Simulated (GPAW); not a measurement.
# Calculated records

```
! title: Quasiparticle gap of MoSeS (2H monolayer (Janus)) in GPAW
! method: DFT, PBE, plane waves, PAW (and 1 further level or step)
! program: GPAW 26.7.0
! settings of one run: cutoff 550 eV, GPAW PAW setups 1.2.1 data release, 9×9×1 k-mesh
! cost: 4 runs, 4.3 min in all on 8 MPI ranks of Intel Xeon Platinum 8375C at 2.90GHz (Ice Lake), shared host (the runs of this entry)
! notes: Values taken over the cell’s volume include its vacuum. The start is a generated structure, not a measured one. Limits: no spin-orbit coupling. Bands and cutoff are finite, so the gap is not at the basis limit. The miss can reach some tenths of an eV and take either sign; the mesh is an error of its own.
! PBE gap: 1.56 eV, direct
! G0W0 gap on the mesh: 2.48 eV
! GW settings: 9×9×1 mesh, 100 bands, screening to 48 eV, full frequency, Hilbert transform
! known limits: not at the basis limit; no spin-orbit coupling
CELL_PARAMETERS angstrom
3.24928 0.00000 0.00000
-1.62464 2.81396 0.00000
0.00000 0.00000 14.50000
ATOMIC_POSITIONS crystal
Mo 0.33333 0.66667 0.50401
S 0.66667 0.33333 0.60949
Se 0.66667 0.33333 0.38650
```

[Paths, hosts, dates, memory and timing lines, banners, echoed tables and standing remarks are left out of the program output.]

[Logs are printed without paths, hosts, clocks, repeated set-up lines and the standing remarks that a program may print on its own settings, such as how far it seeks lower states.]

[Runs of the session that timed out or met a known fault of the program may be left out.]

[Hosts, paths, dates, database ids (printed as entryN), source tags and the programs' standing remarks are cut or masked in the printed files.]
